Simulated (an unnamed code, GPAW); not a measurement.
# Cutoff, mesh and smearing for N/W(100), part 2 of 3

Aim: the settings at which the work function of N/W(100) stops moving.

GPAW 26.7.0 and the unnamed code; unnamed-code plane waves; slab in vacuum with a dipole correction, relaxation; PAW set soft_1 (the session's first sound run).

So far, upper work function (eV): step 2 (relaxing the atoms) 3.55.

## 3. Plane waves, PBE

The work function is the vacuum plateau of the electrostatic potential less the Fermi level; a dipole layer lets the two faces have plateaus of their own.

This step: GPAW, PAW setups; slab in vacuum (GPAW 26.7.0).

The input, run.py:

```python
import json
import numpy as np
from ase import Atoms
from gpaw import GPAW, PW

slab = Atoms(
    ['W', 'W', 'W', 'W', 'W', 'N'],
    positions=[
        [0.00000, 0.00000, 9.00000],
        [1.58000, 1.58000, 10.58000],
        [0.00000, 0.00000, 12.18858],
        [1.58000, 1.58000, 13.76036],
        [0.00000, -0.00000, 15.52877],
        [1.58000, 1.58000, 15.86403]],
    cell=[[3.16, 0.0, 0.0], [0.0, 3.16, 0.0], [0.0, 0.0, 24.98038]],
    pbc=[True, True, False])

slab.calc = GPAW(mode=PW(500), xc='PBE', kpts={'size': (10, 10, 1), 'gamma': True},
                 occupations={'name': 'fermi-dirac', 'width': 0.1}, nbands='160%',
                 convergence={'density': 1e-05}, maxiter=200,
                 poissonsolver={'dipolelayer': 'xy'},
                 symmetry={'tolerance': 1e-3}, txt='slab.txt')
result = {}
energy = slab.get_potential_energy()
fermi = slab.calc.get_fermi_level()
v = slab.calc.get_electrostatic_potential().mean((0, 1)) - fermi
n = slab.calc.get_pseudo_density().mean((0, 1))
L = slab.cell[2, 2]
z = np.arange(len(v)) * L / len(v)
low, high = slab.positions[:, 2].min(), slab.positions[:, 2].max()
below, above = np.interp([low - 6.8, high + 6.8], z, v)
slopes = [np.interp(x, z, np.gradient(v, z)) for x in (low - 6.8, high + 6.8)]
eps = np.array([[slab.calc.get_eigenvalues(k, s) for k in range(len(slab.calc.get_ibz_k_points()))]
                for s in range(slab.calc.get_number_of_spins())]) - fermi
top, bottom = eps[eps < 0].max(), eps[eps > 0].min()
dipole = slab.get_dipole_moment()[2]
print(f'energy {energy:.4f} eV, Fermi level {fermi:.4f} eV, dipole {dipole:.5f} e A')
print(f'potential 6.8 A off the faces, from the Fermi level: lower {below:.4f} eV, upper {above:.4f} eV')
print(f'slope of the potential there: lower {slopes[0]:.5f}, upper {slopes[1]:.5f} eV/A')
print(f'nearest levels on the mesh: {top:.4f} and {bottom:.4f} eV')
print('magnetic moment', round(slab.get_magnetic_moment(), 3))
result.update(energy=energy, fermi=fermi, dipole=dipole, below=below, above=above, slopes=slopes, edges=[top, bottom],
              z=z.tolist(), v=v.tolist(), n=n.tolist(), positions=slab.positions.tolist(),
              forces=slab.get_forces(apply_constraint=False).tolist(), moments=slab.get_magnetic_moments().tolist())
json.dump(result, open('result.json', 'w'))
```

Started as:

```sh
$ OMP_NUM_THREADS=1 OPENBLAS_NUM_THREADS=1 python run.py
```

The log of the run:

```text
energy -62.1941 eV, Fermi level 2.4884 eV, dipole 0.03495 e A
potential 6.8 A off the faces, from the Fermi level: lower 4.2000 eV, upper 3.5613 eV
slope of the potential there: lower -0.00043, upper 0.00002 eV/A
nearest levels on the mesh: -0.0014 and 0.0084 eV
magnetic moment 0.0
```

Numbers from this step:

```yaml
dipole_along_the_normal: 0.03495 e·Å
levels_nearest_the_fermi_level_on_the_mesh: -0.001407, 0.008356 eV from the Fermi level
upper_work_function: 3.561 eV
lower_work_function: 4.200 eV
```

The electrostatic potential energy of an electron (without an applied field's), less the Fermi level, planar mean oscillates, so the rows of the table below give means over windows of 1.57 Å about each position, cut where the curve ends. Its maxima inside the range that stand out by 2 % of the span (Å: eV): 9.8: -8.52, 11.4: -8.59, 13.0: -9.24, 14.6: -6.64. Its minima: 9.0: -19.9, 10.5: -20.5, 12.2: -20.6, 13.8: -20.7, 15.7: -28.6.

The electrostatic potential energy of an electron (without an applied field's), less the Fermi level, planar mean by z; means over each step:

z (Å), electrostatic potential energy of an electron (without an applied field's), less the Fermi level, planar mean (eV) and a bar from the least value:
```
     0.79        4.2 ##############################
     2.35        4.2 ##############################
     3.92        4.2 ##############################
     5.49        4.2 ##############################
     7.06        3.2 ############################
     8.63      -11.1 ######
    10.20      -14.3 #
    11.77      -14.4 #
    13.34      -14.7 
    14.91      -14.6 
    16.48       -7.7 ###########
    18.05        3.4 #############################
    19.62        3.6 #############################
    21.19        3.6 #############################
    22.76        3.6 #############################
    24.33        3.6 #############################
```

The pseudo valence density, planar mean oscillates, so the rows of the table below give means over windows of 1.57 Å about each position, cut where the curve ends. Its maxima inside the range that stand out by 2 % of the span (Å: e/Å³): 9.1: 1.32, 10.5: 1.36, 12.2: 1.37, 13.7: 1.33, 15.5: 1.66. Its minima: 9.8: 0.532, 11.5: 0.514, 13.0: 0.528, 14.6: 0.436.

Pseudo valence density, planar mean against z; means over each step:

```
z (Å)  pseudo valence density, planar mean (e/Å³)
 3.92                                      2.7e-5
 5.49                                      8.4e-4
 7.06                                      0.0261
 8.63                                       0.719
10.20                                       0.884
11.77                                       0.877
13.34                                       0.880
14.91                                       0.873
16.48                                       0.517
18.05                                     0.00689
19.62                                      1.4e-4
```

Force by atom:

```
atom  x (eV/Å)  y (eV/Å)  z (eV/Å)  size
  W1      0.00      0.00      1.47  1.47
  W2      0.00      0.00     -1.46  1.46
  W3      0.00      0.00      0.00  0.00
  W4      0.00      0.00     -0.03  0.03
  W5      0.00      0.00     -0.03  0.03
  N6      0.00      0.00      0.08  0.08
```

The potential is flat to 4.3e-4 eV/Å where it is read, so the vacuum is wide enough. The geometry is the other program's minimum; here the largest force on a free atom is 0.081 eV/Å.

## 4. Cutoff 200

The cutoff limits how sharply the smooth valence waves can vary, which tells mostly near the atoms.

run.py, as its differences from that of step 3:

```diff
@@ -17,3 +17,3 @@
 
-slab.calc = GPAW(mode=PW(500), xc='PBE', kpts={'size': (10, 10, 1), 'gamma': True},
+slab.calc = GPAW(mode=PW(200), xc='PBE', kpts={'size': (10, 10, 1), 'gamma': True},
                  occupations={'name': 'fermi-dirac', 'width': 0.1}, nbands='160%',
```

The log of the run:

```text
energy -48.7202 eV, Fermi level 2.5303 eV, dipole 0.03297 e A
potential 6.8 A off the faces, from the Fermi level: lower 4.2233 eV, upper 3.6457 eV
slope of the potential there: lower -0.00018, upper 0.00278 eV/A
nearest levels on the mesh: -0.0407 and 0.0041 eV
magnetic moment 0.0
```

The run finished. A setting was moved off its sound value on purpose, so it serves as a test and not as the result.

The fault put into the input: a cutoff under that of the base run: the energy of the cell lies 13 eV from the base value (ecut = 200).

Side by side:

```
                     quantity  this run  sound run  difference
dipole along the normal (e·Å)  0.032970   0.034947    -0.00198
     upper work function (eV)    3.6457     3.5613      0.0844
     lower work function (eV)    4.2233     4.2000      0.0233
```

The two runs differ clearly in the dipole along the normal: 0.0330 e·Å against 0.0349 e·Å.

## 5. Cutoff 300

The cutoff limits how sharply the smooth valence waves can vary, which tells mostly near the atoms.

run.py, as its differences from that of step 4:

```diff
@@ -17,3 +17,3 @@
 
-slab.calc = GPAW(mode=PW(200), xc='PBE', kpts={'size': (10, 10, 1), 'gamma': True},
+slab.calc = GPAW(mode=PW(300), xc='PBE', kpts={'size': (10, 10, 1), 'gamma': True},
                  occupations={'name': 'fermi-dirac', 'width': 0.1}, nbands='160%',
```

The log of the run:

```text
energy -57.2627 eV, Fermi level 2.5039 eV, dipole 0.03448 e A
potential 6.8 A off the faces, from the Fermi level: lower 4.2090 eV, upper 3.5822 eV
slope of the potential there: lower -0.00078, upper 0.00096 eV/A
nearest levels on the mesh: -0.0320 and 0.0043 eV
magnetic moment 0.0
```

The run finished. A setting was moved off its sound value on purpose, so it serves as a test and not as the result.

The fault put into the input: a cutoff under that of the base run: the energy of the cell lies 4.9 eV from the base value (ecut = 300).

The two runs compared:

```
                     quantity  this run  sound run  difference
dipole along the normal (e·Å)  0.034481   0.034947     -4.7e-4
     upper work function (eV)    3.5822     3.5613      0.0209
     lower work function (eV)    4.2090     4.2000     0.00900
```

## 6. Cutoff 700: ecut = 700

The cutoff limits how sharply the smooth valence waves can vary, which tells mostly near the atoms.

run.py, as its differences from that of step 5:

```diff
@@ -17,3 +17,3 @@
 
-slab.calc = GPAW(mode=PW(300), xc='PBE', kpts={'size': (10, 10, 1), 'gamma': True},
+slab.calc = GPAW(mode=PW(700), xc='PBE', kpts={'size': (10, 10, 1), 'gamma': True},
                  occupations={'name': 'fermi-dirac', 'width': 0.1}, nbands='160%',
```

The log of the run:

```text
energy -62.7453 eV, Fermi level 2.4874 eV, dipole 0.03524 e A
potential 6.8 A off the faces, from the Fermi level: lower 4.1973 eV, upper 3.5596 eV
slope of the potential there: lower -0.00013, upper 0.00010 eV/A
nearest levels on the mesh: -0.0022 and 0.0083 eV
magnetic moment 0.0
```

This step gave:

| Property | Result |
| --- | --- |
| dipole along the normal | 0.03524 e·Å |
| levels nearest the Fermi level on the mesh | -0.002162, 0.008254 eV from the Fermi level |
| upper work function | 3.560 eV |
| lower work function | 4.197 eV |

The electrostatic potential energy of an electron (without an applied field's), less the Fermi level, planar mean oscillates, so the rows of the table below give means over windows of 1.64 Å about each position, cut where the curve ends. Its maxima inside the range that stand out by 2 % of the span (Å: eV): 9.8: -8.54, 11.4: -8.60, 13.0: -9.23, 14.6: -6.67. Its minima: 9.0: -19.9, 10.5: -20.5, 12.2: -20.7, 13.7: -20.7, 15.7: -28.5.

The electrostatic potential energy of an electron (without an applied field's), less the Fermi level, planar mean by z; means over each step:

```
z (Å)  electrostatic potential energy of an electron (without an applied field's), less the Fermi level, planar mean (eV)
 0.82                                                                                                                4.16
 2.46                                                                                                                4.20
 4.10                                                                                                                4.20
 5.74                                                                                                                4.14
 7.38                                                                                                                2.21
 9.02                                                                                                               -13.0
10.66                                                                                                               -14.2
12.30                                                                                                               -14.4
13.94                                                                                                               -13.8
15.58                                                                                                               -18.2
17.22                                                                                                                1.79
18.86                                                                                                                3.53
20.50                                                                                                                3.56
22.14                                                                                                                3.56
23.78                                                                                                                3.56
```

The pseudo valence density, planar mean oscillates, so the rows of the table below give means over windows of 1.56 Å about each position, cut where the curve ends. Its maxima inside the range that stand out by 2 % of the span (Å: e/Å³): 9.1: 1.33, 10.6: 1.35, 12.2: 1.37, 13.7: 1.35, 15.6: 1.66. Its minima: 9.8: 0.535, 11.4: 0.501, 13.0: 0.528, 14.7: 0.440.

Table of pseudo valence density, planar mean by z; means over each step:

z (Å), pseudo valence density, planar mean (e/Å³) and a bar:
```
     3.90       0.00 
     5.46       0.00 
     7.02       0.02 #
     8.58       0.70 ########################
    10.14       0.89 ##############################
    11.70       0.87 #############################
    13.26       0.88 ##############################
    14.82       0.83 ############################
    16.38       0.62 #####################
    17.94       0.01 
    19.50       0.00 
    21.06       0.00
```

Force by atom:

```
atom  x (eV/Å)  y (eV/Å)  z (eV/Å)  size
  W1      0.00      0.00      1.47  1.47
  W2      0.00      0.00     -1.46  1.46
  W3      0.00      0.00      0.01  0.01
  W4      0.00      0.00      0.00  0.00
  W5      0.00      0.00     -0.01  0.01
  N6      0.00      0.00     -0.01  0.01
```

The upper face's work function is 3.560 eV, against 3.561 eV in the first plane-wave PBE run at this geometry.

## 7. K mesh 3×3

The mesh in the plane samples the bands: a metal's Fermi level needs it dense, and band edges must lie on it.

run.py, as its differences from that of step 6:

```diff
@@ -17,3 +17,3 @@
 
-slab.calc = GPAW(mode=PW(700), xc='PBE', kpts={'size': (10, 10, 1), 'gamma': True},
+slab.calc = GPAW(mode=PW(500), xc='PBE', kpts={'size': (3, 3, 1), 'gamma': True},
                  occupations={'name': 'fermi-dirac', 'width': 0.1}, nbands='160%',
```

The log of the run:

```text
energy -61.8312 eV, Fermi level 2.3882 eV, dipole 0.05859 e A
potential 6.8 A off the faces, from the Fermi level: lower 4.5322 eV, upper 3.4652 eV
slope of the potential there: lower -0.00038, upper -0.00007 eV/A
nearest levels on the mesh: -0.0032 and 0.0191 eV
magnetic moment 0.0
```

The run finished with changed settings (kpts = [3, 3]); it serves as a test.

The two runs compared:

```
                     quantity  this run  sound run  difference
dipole along the normal (e·Å)  0.058594   0.034947      0.0236
     upper work function (eV)    3.4652     3.5613     -0.0962
     lower work function (eV)    4.5322     4.2000       0.332
```

The two runs differ clearly in the dipole along the normal: 0.0586 e·Å against 0.0349 e·Å.

## 8. K mesh 6×6

The mesh in the plane samples the bands: a metal's Fermi level needs it dense, and band edges must lie on it.

run.py, as its differences from that of step 7:

```diff
@@ -17,3 +17,3 @@
 
-slab.calc = GPAW(mode=PW(500), xc='PBE', kpts={'size': (3, 3, 1), 'gamma': True},
+slab.calc = GPAW(mode=PW(500), xc='PBE', kpts={'size': (6, 6, 1), 'gamma': True},
                  occupations={'name': 'fermi-dirac', 'width': 0.1}, nbands='160%',
```

The log of the run:

```text
energy -62.1858 eV, Fermi level 2.5078 eV, dipole 0.03064 e A
potential 6.8 A off the faces, from the Fermi level: lower 4.1498 eV, upper 3.5891 eV
slope of the potential there: lower -0.00044, upper 0.00004 eV/A
nearest levels on the mesh: -0.0059 and 0.0809 eV
magnetic moment 0.0
```

The run finished with changed settings (kpts = [6, 6]); it serves as a test.

The two runs compared:

```
                     quantity  this run  sound run  difference
dipole along the normal (e·Å)  0.030644   0.034947    -0.00430
     upper work function (eV)    3.5891     3.5613      0.0278
     lower work function (eV)    4.1498     4.2000     -0.0502
```

The two runs differ clearly in the dipole along the normal: 0.0306 e·Å against 0.0349 e·Å.

## 9. K mesh 15×15: kpts = [15, 15]

The mesh in the plane samples the bands: a metal's Fermi level needs it dense, and band edges must lie on it.

run.py, as its differences from that of step 8:

```diff
@@ -17,3 +17,3 @@
 
-slab.calc = GPAW(mode=PW(500), xc='PBE', kpts={'size': (6, 6, 1), 'gamma': True},
+slab.calc = GPAW(mode=PW(500), xc='PBE', kpts={'size': (15, 15, 1), 'gamma': True},
                  occupations={'name': 'fermi-dirac', 'width': 0.1}, nbands='160%',
```

The log of the run:

```text
energy -62.2002 eV, Fermi level 2.4917 eV, dipole 0.03412 e A
potential 6.8 A off the faces, from the Fermi level: lower 4.1862 eV, upper 3.5625 eV
slope of the potential there: lower -0.00043, upper 0.00002 eV/A
nearest levels on the mesh: -0.0008 and 0.0055 eV
magnetic moment 0.0
```

Numbers from this step:

- dipole along the normal: 0.03412 e·Å
- levels nearest the Fermi level on the mesh: -7.57e-4, 0.005463 eV from the Fermi level
- upper work function: 3.563 eV
- lower work function: 4.186 eV

The electrostatic potential energy of an electron (without an applied field's), less the Fermi level, planar mean oscillates, so the rows of the table below give means over windows of 1.57 Å about each position, cut where the curve ends. Its maxima inside the range that stand out by 2 % of the span (Å: eV): 9.8: -8.52, 11.4: -8.59, 13.0: -9.23, 14.6: -6.64. Its minima: 9.0: -19.9, 10.5: -20.5, 12.2: -20.6, 13.8: -20.7, 15.7: -28.6.

Electrostatic potential energy of an electron (without an applied field's), less the Fermi level, planar mean against z; means over each step:

z (Å), electrostatic potential energy of an electron (without an applied field's), less the Fermi level, planar mean (eV) and a bar from the least value:
```
     0.79        4.1 ##############################
     2.35        4.2 ##############################
     3.92        4.2 ##############################
     5.49        4.2 ##############################
     7.06        3.2 ############################
     8.63      -11.1 ######
    10.20      -14.3 #
    11.77      -14.4 #
    13.34      -14.7 
    14.91      -14.6 
    16.48       -7.7 ###########
    18.05        3.4 #############################
    19.62        3.6 #############################
    21.19        3.6 #############################
    22.76        3.6 #############################
    24.33        3.6 #############################
```

The upper face's work function is 3.563 eV, against 3.561 eV in the first plane-wave PBE run at this geometry.

## 10. Scheme Methfessel-Paxton of order 0 (Gaussian), smearing 0.1

Smearing changes the occupations near the Fermi level, and with them the level itself. Smearing helps the SCF of a metal converge, but it blurs occupations at band edges near the Fermi level.

run.py, as its differences from that of step 9:

```diff
@@ -17,4 +17,4 @@
 
-slab.calc = GPAW(mode=PW(500), xc='PBE', kpts={'size': (15, 15, 1), 'gamma': True},
-                 occupations={'name': 'fermi-dirac', 'width': 0.1}, nbands='160%',
+slab.calc = GPAW(mode=PW(500), xc='PBE', kpts={'size': (10, 10, 1), 'gamma': True},
+                 occupations={'name': 'methfessel-paxton', 'width': 0.1}, nbands='160%',
                  convergence={'density': 1e-05}, maxiter=200,
```

The log of the run:

```text
energy -62.1873 eV, Fermi level 2.5057 eV, dipole 0.03744 e A
potential 6.8 A off the faces, from the Fermi level: lower 4.2043 eV, upper 3.5206 eV
slope of the potential there: lower -0.00043, upper 0.00001 eV/A
nearest levels on the mesh: -0.0068 and 0.0052 eV
magnetic moment 0.0
```

Numbers from this step:

```
dipole along the normal                    : 0.03744 e·Å
levels nearest the Fermi level on the mesh : -0.006841, 0.005169 eV from the Fermi level
upper work function                        : 3.521 eV
lower work function                        : 4.204 eV
```

The upper face's work function is 3.521 eV, against 3.561 eV in the first plane-wave PBE run at this geometry.

(Continued in part 3 of 3.)

[Logs are printed without paths, hosts, clocks, repeated set-up lines and the standing remarks that a program may print on its own settings, such as how far it seeks lower states.]

[Hosts, paths, dates, database ids (printed as entryN), source tags and the programs' standing remarks are cut or masked in the printed files.]
